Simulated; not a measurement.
Entries from a set of simulations; values are calculated unless marked as measured.

```
F-AlN-H chair monolayer in a perpendicular field
1.0
     3.15001    0.00000    0.00000
    -1.57501    2.72799    0.00000
     0.00000    0.00000   21.32146
H N Al F
1 1 1 1
Direct
  0.66667 0.33333 0.42211
  0.66667 0.33333 0.47027
  0.33333 0.66667 0.50129
  0.33333 0.66667 0.57789
# method: plane-wave DFT, PBE-D3(BJ), built-in PAW (and 1 further level or step)
# program: unnamed code
# settings of one run: cutoff 420 eV, 18×18×1 k-mesh, smearing width 0.02585 eV, 1 layers, stack F-AlN-H chair monolayer
# cost: 9 runs, 3.2 min in all on 2 threads of Intel Xeon 6975P-C (Granite Rapids), shared host (the runs of this entry)
# notes: The program’s warnings: xc potential rough in thin density. Semilocal functionals give gaps that are too small, and excitons are not included.
# gap without field: 3.05 eV
# ionisation energy, upper face: 11.4 eV
# electron affinity, upper face: 8.35 eV
# step between the vacuum levels: 7.34 eV
# equivalent conductor thickness, atoms held: 3.16 Å
```

[Logs are printed without paths, hosts, clocks, repeated set-up lines and the standing remarks that a program may print on its own settings, such as how far it seeks lower states.]

[Hosts, paths, dates, database ids (printed as entryN), source tags and the programs' standing remarks are cut or masked in the printed files.]

[Maps of the electrostatic potential energy from the program leave out the sawtooth potential of an applied field or a dipole correction, so their vacuum need not be flat; planar profiles and work functions include it.]
